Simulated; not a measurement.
**Cl on W(110): change of the work function**

Wanted: Δφ(θ) for Cl/W(110), starting from the hollow site.

Program: an electronic-structure code. Level of theory: plane-wave DFT, PBE, built-in PAW. Results are calculated unless marked as measured.

## Step 1: The starting structure

The cell holds 4 atoms: 4 W. Cell: a = 2.737 Å, b = 2.737 Å, c = 24.703 Å, α = 90.0°, β = 90.0°, γ = 70.5°. Vacuum lies along c.

Coordinates:

```cif
data_structure
_symmetry_space_group_name_H-M 'P 1'
_symmetry_Int_Tables_number 1
_cell_length_a 2.7366
_cell_length_b 2.7366
_cell_length_c 24.7034
_cell_angle_alpha 90.000
_cell_angle_beta 90.000
_cell_angle_gamma 70.529
_cell_volume 174.43
loop_
_atom_site_label
_atom_site_type_symbol
_atom_site_fract_x
_atom_site_fract_y
_atom_site_fract_z
_atom_site_occupancy
W1 W 0.00000 0.00000 0.36432 1
W2 W 0.50000 0.50000 0.45477 1
W3 W 0.00000 0.00000 0.54523 1
W4 W 0.50000 0.50000 0.63568 1
```

## Step 2: The clean slab

The bare slab comes first, as the zero from which every change is counted. The two lowest layers are held at bulk places and the upper ones relax. The dipole correction removes the false field that a one-sided slab makes across the periodic vacuum, so each face gets a flat vacuum level of its own.

File input.yaml:

```yaml
crystal:
  lattice:
    - [2.2344574285, -1.58, 0.0]
    - [2.2344574285, 1.58, 0.0]
    - [0.0, 0.0, 24.7033722856]
  atoms:
    - { symbol: W, position: [0.0, 0.0, 0.3643227287] }
    - { symbol: W, position: [0.5, 0.5, 0.4547742429] }
    - { symbol: W, position: [0.0, 0.0, 0.5452257571] }
    - { symbol: W, position: [0.5, 0.5, 0.6356772713] }
kpoints:
  mp_grid: { grid: [12, 12, 1] }
hamiltonian:
  xc: pbe
scf:
  occupations: { method: fermi_dirac, width: 0.1 }
  convergence: { dr2_threshold: 1.0e-08 }
efield:
  axis: 3
  dipole_correction: true
  ramp_position: 0.97
  ramp_width: 0.06
relax:
  f_tol: 0.02
  max_steps: 60
  constraints: [{ sites: [0, 1] }]
output:
  write_potential: true
  write_density: true
  volumetric_format: npy
```

Started as:

```console
$ dft run input.yaml --threads 4 --pin off --max-ram 16384MiB --backend cpu --events-out ev --progress --plain --runs-dir out
```

Numbers of over 12 decimals in the logs are rounded to 6 here.

The log of the run:

```text
Engine: dft, aarch64-unknown-linux-gnu
Pseudopotentials: kind: paw
Pseudopotential: W, paw, valence charge 14, recommended cutoff 420 eV (normal), W.paw
Functional definition: PBE
  parameter kappa = 0.804
  parameter beta = 0.066725
  exchange = pbe_x(kappa = kappa, mu = beta*pi^2/3)
  correlation = pbe_c(beta = beta)
Crystal: 4 atoms, lattice volume = 174.428 Å³
Basis set: ecut = 420 eV, 3461 PW (Γ), exchange–correlation on 40×40×360 points (8 copies of the dense FFT grid, shifted against one another)
Bands: 34, of which v1, the nominal top of the filled ones, is band 28 counted from 1 (27 counted from 0)
Symmetry: 4 space group operations
k-points: 43 of 144
Non-local potential: W, projectors of the file, l = 0: 3, l = 1: 2, l = 2: 2, l = 3: 1
PAW form: soft (Blöchl's): semilocal exchange-correlation on the pseudo side does not see the compensation charge
PAW one-centre angular grid: W, 590 points (default); XC on 64 Gauss nodes
Initial density: superposition of atomic densities (neutral atoms: chi_scale 0, normalization atom), corrected by the library's trained network
Initial wavefunctions: pseudopotential atomic-orbital guess
Functional: x = pbe(κ = 0.804, μ = 0.219515), c = pbe(β = 0.066725)
SCF iter   1: F=—  HF=-41536.547941 eV  |F-HF|=—  |Δ(HF+E_count)|=         —  Δρ=9.69e-3  dr2=1.99e0  ethr=1.77e-3  p=0.000 e·Å  D=4.83e-14 V/Å  ΔV_dip=-0.00 eV  dr2_dipole=2.75e-7  V_vac-E_F(+/−)=5.06/5.06 eV  ⟨swp⟩=7.9  Hψ=15776  notcnv=0  defer=16
efield: sawtooth ramp at fractional position 0.9700 (set: `efield.ramp_position`, or a place that a band, a saddle search or an elastic batch's reference lends), width 0.0600; the density the first Hamiltonian is built on has a dipole p = 0.000 e·Å; the dipole correction subtracts the counter field D = 4.83e-14 V/Å, which shifts the + side's vacuum level by -0.00 eV against the − side's; the planar-averaged density in the ramp window peaks in size at 1.1e-5 e/Å³
automatic band count: the SCF goes on with 40 bands, as 34 were too few: the levels above may hold too much charge
preconditioner: auto → LDOS  [metal: Δε(μ)=0.044 eV  Ē_g=6.098 eV  σ=0.100 eV  W_gap=0.11  n_scr=16 (ndim 8)  ℏωp=13.8 eV  f_vac=0.562  D(μ)=3.18/eV (n_scr^D=14)  β→1.0]
SCF iter   2: F=—  HF=-41536.463453 eV  |F-HF|=—  |Δ(HF+E_count)|=   8.45e-2  Δρ=3.80e-3  dr2=1.53e-1  ethr=1.77e-3  p=-0.000 e·Å  D=-1.41e-5 V/Å  ΔV_dip=0.00 eV  dr2_dipole=9.41e-8  V_vac-E_F(+/−)=4.91/4.91 eV  ⟨swp⟩=2.0  Hψ=2409  notcnv=0  defer=46
SCF iter   3: F=—  HF=-41536.454051 eV  |F-HF|=—  |Δ(HF+E_count)|=   9.40e-3  Δρ=7.33e-4  dr2=4.77e-3  ethr=2.73e-4  p=-0.000 e·Å  D=-5.84e-6 V/Å  ΔV_dip=0.00 eV  dr2_dipole=2.39e-8  V_vac-E_F(+/−)=4.90/4.90 eV  ⟨swp⟩=1.9  Hψ=2195  notcnv=0  defer=48
SCF iter   4: F=—  HF=-41536.453642 eV  |F-HF|=—  |Δ(HF+E_count)|=   4.09e-4  Δρ=2.26e-4  dr2=2.83e-4  ethr=8.51e-6  p=-0.000 e·Å  D=-2.80e-6 V/Å  ΔV_dip=0.00 eV  dr2_dipole=3.72e-9  V_vac-E_F(+/−)=4.90/4.90 eV  ⟨swp⟩=2.2  Hψ=2210  notcnv=0  defer=48
SCF iter   5: F=—  HF=-41536.453616 eV  |F-HF|=—  |Δ(HF+E_count)|=   2.57e-5  Δρ=8.21e-5  dr2=9.88e-6  ethr=5.05e-7  p=-0.000 e·Å  D=-1.58e-6 V/Å  ΔV_dip=0.00 eV  dr2_dipole=4.44e-10  V_vac-E_F(+/−)=4.90/4.90 eV  ⟨swp⟩=2.8  Hψ=2489  notcnv=0  defer=48
SCF iter   6: F=—  HF=-41536.453677 eV  |F-HF|=—  |Δ(HF+E_count)|=   6.09e-5  Δρ=1.85e-5  dr2=1.78e-6  ethr=1.76e-8  p=-0.000 e·Å  D=-3.96e-7 V/Å  ΔV_dip=0.00 eV  dr2_dipole=1.10e-14  V_vac-E_F(+/−)=4.90/4.90 eV  ⟨swp⟩=3.0  Hψ=2816  notcnv=0  defer=46
SCF iter   7: F=—  HF=-41536.453677 eV  |F-HF|=—  |Δ(HF+E_count)|=   1.78e-7  Δρ=5.89e-6  dr2=9.96e-8  ethr=3.18e-9  p=-0.000 e·Å  D=-1.01e-7 V/Å  ΔV_dip=0.00 eV  dr2_dipole=1.15e-12  V_vac-E_F(+/−)=4.90/4.90 eV  ⟨swp⟩=2.1  Hψ=2209  notcnv=0  defer=46
SCF iter   8: F=—  HF=-41536.453677 eV  |F-HF|=—  |Δ(HF+E_count)|=   1.72e-7  Δρ=2.09e-6  dr2=1.13e-8  ethr=1.79e-11  p=-0.000 e·Å  D=-5.65e-8 V/Å  ΔV_dip=0.00 eV  dr2_dipole=6.97e-14  V_vac-E_F(+/−)=4.90/4.90 eV  ⟨swp⟩=12.3  Hψ=12536  notcnv=0
SCF iter   9: F=-41536.453677 eV  HF=-41536.453677 eV  |F-HF|=2.90e-9  |Δ(HF+E_count)|=   2.45e-9  Δρ=6.34e-7  dr2=1.02e-9  ethr=1.79e-11  p=-0.000 e·Å  D=-1.55e-8 V/Å  ΔV_dip=0.00 eV  dr2_dipole=4.30e-15  V_vac-E_F(+/−)=4.90/4.90 eV  ⟨swp⟩=10.8  Hψ=10717  notcnv=0
SCF 1 converged in 9 iterations: F = -41536.453677 eV  dr2 = 1.02e-9
  greatest PAW one-centre occupation: 1.000 electrons in one spin orbital (limit 2), on the W atom at site 0 (counted from 0), in its partial waves of l = 0
relax step   1: F+E_penalty+E_count = -41536.45367728 eV  Δ(F+E_penalty+E_count) = +0.000e0 eV  max|allowed force component| = 6.535e-1 eV/Å  Δτ_max = 0.0000 Å  (9 SCF iters, accepted)
Bands: 40, of which v1, the nominal top of the filled ones, is band 28 counted from 1 (27 counted from 0)
Initial density: handed on by an earlier stage of this run
Initial wavefunctions: those handed on with the density
iter 1 solved again at ethr=9.58e-4 eV; its pass at ethr=3.10e-3 eV (dr2=5.36e-1 eV) is discarded
SCF iter   1: F=—  HF=-41536.451060 eV  |F-HF|=—  |Δ(HF+E_count)|=         —  Δρ=7.55e-3  dr2=5.51e-1  ethr=9.58e-4  p=-0.000 e·Å  D=-4.98e-7 V/Å  ΔV_dip=0.00 eV  dr2_dipole=8.25e-2  V_vac-E_F(+/−)=4.92/4.92 eV  ⟨swp⟩=1.6  Hψ=6453  notcnv=0  defer=49
efield: sawtooth ramp at fractional position 0.9700 (set: `efield.ramp_position`, or a place that a band, a saddle search or an elastic batch's reference lends), width 0.0600; the density the first Hamiltonian is built on has a dipole p = -0.000 e·Å; the dipole correction subtracts the counter field D = -4.98e-7 V/Å, which shifts the + side's vacuum level by +0.00 eV against the − side's; the planar-averaged density in the ramp window peaks in size at 4.2e-6 e/Å³
preconditioner: auto → LDOS  [metal: Δε(μ)=0.008 eV  Ē_g=6.108 eV  σ=0.100 eV  W_gap=0.02  n_scr=16 (ndim 8)  ℏωp=13.8 eV  f_vac=0.561  D(μ)=3.03/eV (n_scr^D=12)  β→1.0]
SCF iter   2: F=—  HF=-41536.439067 eV  |F-HF|=—  |Δ(HF+E_count)|=   1.20e-2  Δρ=5.12e-3  dr2=1.98e-1  ethr=9.58e-4  p=0.007 e·Å  D=7.37e-3 V/Å  ΔV_dip=-0.18 eV  dr2_dipole=2.51e-3  V_vac-E_F(+/−)=4.72/4.90 eV  ⟨swp⟩=2.7  Hψ=2768  notcnv=0  defer=49
SCF iter   3: F=—  HF=-41536.411540 eV  |F-HF|=—  |Δ(HF+E_count)|=   2.75e-2  Δρ=1.14e-3  dr2=8.39e-3  ethr=3.53e-4  p=0.005 e·Å  D=5.11e-3 V/Å  ΔV_dip=-0.13 eV  dr2_dipole=6.86e-5  V_vac-E_F(+/−)=4.79/4.91 eV  ⟨swp⟩=2.4  Hψ=2949  notcnv=0  defer=49
[...]
SCF iter   4: F=—  HF=-41536.466247 eV  |F-HF|=—  |Δ(HF+E_count)|=   1.02e-3  Δρ=1.79e-4  dr2=1.18e-4  ethr=9.14e-6  p=0.004 e·Å  D=3.68e-3 V/Å  ΔV_dip=-0.09 eV  dr2_dipole=5.74e-7  V_vac-E_F(+/−)=4.81/4.90 eV  ⟨swp⟩=2.5  Hψ=2483  notcnv=0  defer=49
SCF iter   5: F=—  HF=-41536.466260 eV  |F-HF|=—  |Δ(HF+E_count)|=   1.35e-5  Δρ=5.43e-5  dr2=8.97e-6  ethr=2.11e-7  p=0.003 e·Å  D=3.19e-3 V/Å  ΔV_dip=-0.08 eV  dr2_dipole=8.65e-7  V_vac-E_F(+/−)=4.82/4.90 eV  ⟨swp⟩=2.2  Hψ=2723  notcnv=0  defer=49
SCF iter   6: F=—  HF=-41536.466316 eV  |F-HF|=—  |Δ(HF+E_count)|=   5.58e-5  Δρ=1.68e-5  dr2=2.41e-6  ethr=1.60e-8  p=0.003 e·Å  D=2.93e-3 V/Å  ΔV_dip=-0.07 eV  dr2_dipole=2.53e-8  V_vac-E_F(+/−)=4.83/4.90 eV  ⟨swp⟩=2.8  Hψ=3011  notcnv=0  defer=49
SCF iter   7: F=—  HF=-41536.466316 eV  |F-HF|=—  |Δ(HF+E_count)|=   9.87e-8  Δρ=6.68e-6  dr2=1.22e-7  ethr=4.30e-9  p=0.003 e·Å  D=2.81e-3 V/Å  ΔV_dip=-0.07 eV  dr2_dipole=1.60e-9  V_vac-E_F(+/−)=4.83/4.90 eV  ⟨swp⟩=2.0  Hψ=2145  notcnv=0  defer=49
SCF iter   8: F=—  HF=-41536.466316 eV  |F-HF|=—  |Δ(HF+E_count)|=   1.35e-7  Δρ=2.67e-6  dr2=2.96e-8  ethr=2.18e-10  p=0.003 e·Å  D=2.77e-3 V/Å  ΔV_dip=-0.07 eV  dr2_dipole=8.00e-10  V_vac-E_F(+/−)=4.83/4.90 eV  ⟨swp⟩=3.0  Hψ=3071  notcnv=0  defer=49
SCF iter   9: F=-41536.466316 eV  HF=-41536.466316 eV  |F-HF|=3.74e-9  |Δ(HF+E_count)|=   1.98e-8  Δρ=7.34e-7  dr2=1.32e-9  ethr=1.79e-11  p=0.003 e·Å  D=2.76e-3 V/Å  ΔV_dip=-0.07 eV  dr2_dipole=5.96e-13  V_vac-E_F(+/−)=4.83/4.90 eV  ⟨swp⟩=11.1  Hψ=11214  notcnv=0
SCF 3 converged in 9 iterations: F = -41536.466316 eV  dr2 = 1.32e-9
relax step   3: F+E_penalty+E_count = -41536.46631625 eV  Δ(F+E_penalty+E_count) = -1.264e-2 eV  max|allowed force component| = 9.000e-2 eV/Å  Δτ_max = 0.0345 Å  (9 SCF iters, accepted)
SCF iter   1: F=—  HF=-41536.467006 eV  |F-HF|=—  |Δ(HF+E_count)|=         —  Δρ=7.95e-4  dr2=4.51e-3  ethr=1.73e-4  p=0.003 e·Å  D=2.76e-3 V/Å  ΔV_dip=-0.07 eV  dr2_dipole=5.29e-4  V_vac-E_F(+/−)=4.83/4.90 eV  ⟨swp⟩=2.1  Hψ=2956  notcnv=0  defer=49
efield: sawtooth ramp at fractional position 0.9700 (set: `efield.ramp_position`, or a place that a band, a saddle search or an elastic batch's reference lends), width 0.0600; the density the first Hamiltonian is built on has a dipole p = 0.003 e·Å; the dipole correction subtracts the counter field D = 2.76e-3 V/Å, which shifts the + side's vacuum level by -0.07 eV against the − side's; the planar-averaged density in the ramp window peaks in size at 2.5e-6 e/Å³
preconditioner: auto → LDOS  [metal: Δε(μ)=0.042 eV  Ē_g=6.069 eV  σ=0.100 eV  W_gap=0.10  n_scr=16 (ndim 8)  ℏωp=13.8 eV  f_vac=0.561  D(μ)=3.08/eV (n_scr^D=14)  β→1.0]
SCF iter   2: F=—  HF=-41536.466782 eV  |F-HF|=—  |Δ(HF+E_count)|=   2.25e-4  Δρ=3.58e-4  dr2=1.22e-3  ethr=8.05e-6  p=0.002 e·Å  D=2.05e-3 V/Å  ΔV_dip=-0.05 eV  dr2_dipole=4.65e-5  V_vac-E_F(+/−)=4.85/4.90 eV  ⟨swp⟩=2.0  Hψ=2582  notcnv=0  defer=49
SCF iter   3: F=—  HF=-41536.466693 eV  |F-HF|=—  |Δ(HF+E_count)|=   8.84e-5  Δρ=1.37e-4  dr2=1.44e-4  ethr=2.17e-6  p=0.002 e·Å  D=2.31e-3 V/Å  ΔV_dip=-0.06 eV  dr2_dipole=1.26e-5  V_vac-E_F(+/−)=4.84/4.90 eV  ⟨swp⟩=2.0  Hψ=2277  notcnv=0  defer=49
SCF iter   4: F=—  HF=-41536.466668 eV  |F-HF|=—  |Δ(HF+E_count)|=   2.55e-5  Δρ=3.26e-5  dr2=6.82e-6  ethr=2.57e-7  p=0.002 e·Å  D=2.20e-3 V/Å  ΔV_dip=-0.05 eV  dr2_dipole=8.20e-7  V_vac-E_F(+/−)=4.84/4.90 eV  ⟨swp⟩=3.4  Hψ=3097  notcnv=0  defer=49
SCF iter   5: F=—  HF=-41536.466723 eV  |F-HF|=—  |Δ(HF+E_count)|=   5.51e-5  Δρ=1.10e-5  dr2=2.53e-7  ethr=1.22e-8  p=0.002 e·Å  D=2.19e-3 V/Å  ΔV_dip=-0.05 eV  dr2_dipole=5.43e-9  V_vac-E_F(+/−)=4.84/4.90 eV  ⟨swp⟩=2.5  Hψ=2375  notcnv=0  defer=49
SCF iter   6: F=—  HF=-41536.466723 eV  |F-HF|=—  |Δ(HF+E_count)|=   2.64e-7  Δρ=4.53e-6  dr2=3.51e-8  ethr=4.52e-10  p=0.002 e·Å  D=2.20e-3 V/Å  ΔV_dip=-0.05 eV  dr2_dipole=1.68e-10  V_vac-E_F(+/−)=4.84/4.90 eV  ⟨swp⟩=2.8  Hψ=3016  notcnv=0  defer=49
SCF iter   7: F=-41536.466723 eV  HF=-41536.466723 eV  |F-HF|=5.69e-9  |Δ(HF+E_count)|=   7.88e-8  Δρ=1.73e-6  dr2=9.35e-9  ethr=1.79e-11  p=0.002 e·Å  D=2.20e-3 V/Å  ΔV_dip=-0.05 eV  dr2_dipole=1.03e-12  V_vac-E_F(+/−)=4.84/4.90 eV  ⟨swp⟩=11.5  Hψ=11409  notcnv=0
SCF 4 converged in 7 iterations: F = -41536.466723 eV  dr2 = 9.35e-9
relax step   4: F+E_penalty+E_count = -41536.46672319 eV  Δ(F+E_penalty+E_count) = -4.069e-4 eV  max|allowed force component| = 1.129e-2 eV/Å  Δτ_max = 0.0139 Å  (7 SCF iters, accepted)
NSCF: frozen V_eff on 43 k-points
the band table was solved once a step of the walk had ended and its energy, with any forces and stress, was formed, with the checks that follow a solve (9071 applications of the Hamiltonian). They found nothing against the state; the energy, forces and stress were not computed again (output.eigenvalues in the input reference)
WARN: The output density's exchange-correlation potential varies sharply where the density is thin. Do not read a vacuum level from v_tot or v_xc, or from such a field of the output density. On a cell that repeats whose density bears no net charge and no dipole along the vacuum's axis use v_es (v_loc + v_h of the components); under efield.dipole_correction with no amplitude use v_es + v_field, which holds any externa [...]
SCF converged after 7 iterations
Free energy (F): -41536.466723 eV
Harris-Foulkes:  -41536.466723 eV  (|F-HF|=5.69e-9)
Internal energy: -41536.366955 eV  (E = F + TS)
E sigma→0 (E₀):  -41536.416839 eV
Entropy (-TS):   -0.099768 eV (-24.942 meV/atom)
Fermi energy:    5.203880 eV
Dipole field:    D = 0.002197 V/Å  (p = 0.002118 e·Å, saw-weighted, corrected)
Work function:   Φ+ = 4.8447 eV   Φ− = 4.8989 eV
Levels:          The Fermi level and band energies are counted from a zero that moves with the ramp; work functions are not
--- Per-component energies (eV) ---
  E_band       = -1291.057248
  E_kinetic    = 1792.505388
  E_local      = -71121.558076  (includes V_loc(G=0)·N_el)
  E_nonlocal   = 4.576205
  E_hartree    = 34741.224890
  E_xc         = -1063.352008
  E_vxc        = -949.335306  (∫ρ·V_xc dr)
  E_paw        = -34249.938995  (= ΣΔE_a)
  E_vpaw       = -499.704010  (= ΣTr[D̂ρ^β])
  E_aug_tail   = -0.000235  (compensation charges beyond the density's cutoff)
  E_efield     = 0.000002  (sawtooth field / dipole correction)
  E_vefield    = -0.001025  (∫n·V_field dr)
  E_ewald      = 28360.175874
  E_smearing   = -0.099768  (= −TS)
  E_closure    = -0.000000  (closes the sum)
  Σ components = -41536.466723   (vs F -41536.466723, Δ=0.00e0)
--- Forces (eV/Å), atoms counted from 1 ---
  atom   1  W      0.00000000     0.00000000     0.36117714
  atom   2  W      0.00000000    -0.00000000    -0.34159757
  atom   3  W      0.00000000    -0.00000000    -0.00830034
  atom   4  W      0.00000000    -0.00000000    -0.01129449
  max |Σ_I F_I| component: 1.53e-5 eV/Å
--- Band table (eV; the first three rows and the last of 43) ---
  k-point 0: bands = [... 24 lower, 3.7540, 3.7892, 3.9762, 4.5401, 4.8127, 5.7605, 6.0199, 6.9297, ... 8 higher]
  k-point 1: bands = [... 24 lower, 3.5720, 3.7614, 4.1231, 4.4811, 4.8136, 5.3411, 6.2452, 6.7515, ... 8 higher]
  k-point 2: bands = [... 24 lower, 3.3977, 3.5331, 3.9616, 4.3822, 4.9156, 5.2947, 6.6226, 6.6532, ... 8 higher]
  k-point 42: bands = [... 24 lower, 3.7933, 5.7375, 5.8442, 6.2645, 6.3571, 6.8712, 7.2505, 8.8378, ... 8 higher]
--- Relaxed structure (4 steps of the walk, 3 accepted, 0 SCFs on fresh bases) ---
  F+E_penalty+E_count = -41536.46672319 eV   max|allowed force component| = 1.129e-2 eV/Å
  atoms:
    - { symbol: W, position: [0.0, 0.0, 0.3643227287] }
    - { symbol: W, position: [0.5, 0.5, 0.4547742429] }
    - { symbol: W, position: [-6.653931166577865e-19, 6.653931166577865e-19, 0.546759] }
    - { symbol: W, position: [0.5, 0.5, 0.635499] }
```

The job ended after 27 s (4 threads of Arm Neoverse V1, shared host; peak memory 0.6 GiB; 1.8 min of CPU time).

Relaxation path:

```tsv
step	energy less that of the first step (eV)	largest force component (eV/Å)
1	0.0000	0.6535
2	0.0440	1.3654
3	-0.0126	0.0900
4	-0.0130	0.0113
```

Relaxation step 2 was tried and not accepted.

Forces are held to the 4 operations that the run works with; a distortion that breaks them can't arise in this run.

The atoms that moved most (Å):

```tsv
atom	dx	dy	dz	length
W3	0.000	0.000	0.038	0.038
```

The relaxed structure:

```xyz
4
Lattice="2.2345 -1.5800 0.0000 2.2345 1.5800 0.0000 0.0000 0.0000 24.7034" Properties=species:S:1:pos:R:3
W     0.0000    0.0000    9.0000
W     2.2345    0.0000   11.2345
W     0.0000    0.0000   13.5068
W     2.2345    0.0000   15.6990
```

This step gave:

| Quantity | Value |
| --- | --- |
| energy at zero smearing | -41536.4168 eV |
| work function, upper face | 4.845 eV |
| work function, lower face | 4.899 eV |
| dipole along the normal | 0.002118 e·Å |
| step between the vacuum levels | -0.05428 eV |

Running mean over 2.234 Å of the planar mean; the ramp of the sawtooth is left out. Table of electron's electrostatic potential energy less the Fermi level by z:

```tsv
z (Å)	electron's electrostatic potential energy less the Fermi level (eV)
4	4.90
5	4.89
6	4.75
7	3.30
8	-5.75
9	-12.2
10	-12.6
11	-12.7
12	-12.5
13	-12.6
14	-13.0
15	-12.9
16	-11.5
17	-2.27
18	4.06
19	4.78
20	4.84
21	4.84
```

The relaxation took 4 steps and lowered the energy by 0.013 eV; the largest force on the free atoms ends at 0.011 eV/Å.

The work function of the upper face is 4.84 eV.

(Part 1 of 4 ends here.)

[Logs are printed without paths, hosts, clocks, repeated set-up lines and the standing remarks that a program may print on its own settings, such as how far it seeks lower states.]

[Hosts, paths, dates, database ids (printed as entryN), source tags and the programs' standing remarks are cut or masked in the printed files.]

[Maps of the electrostatic potential energy from the program leave out the sawtooth potential of an applied field or a dipole correction, so their vacuum need not be flat; planar profiles and work functions include it.]
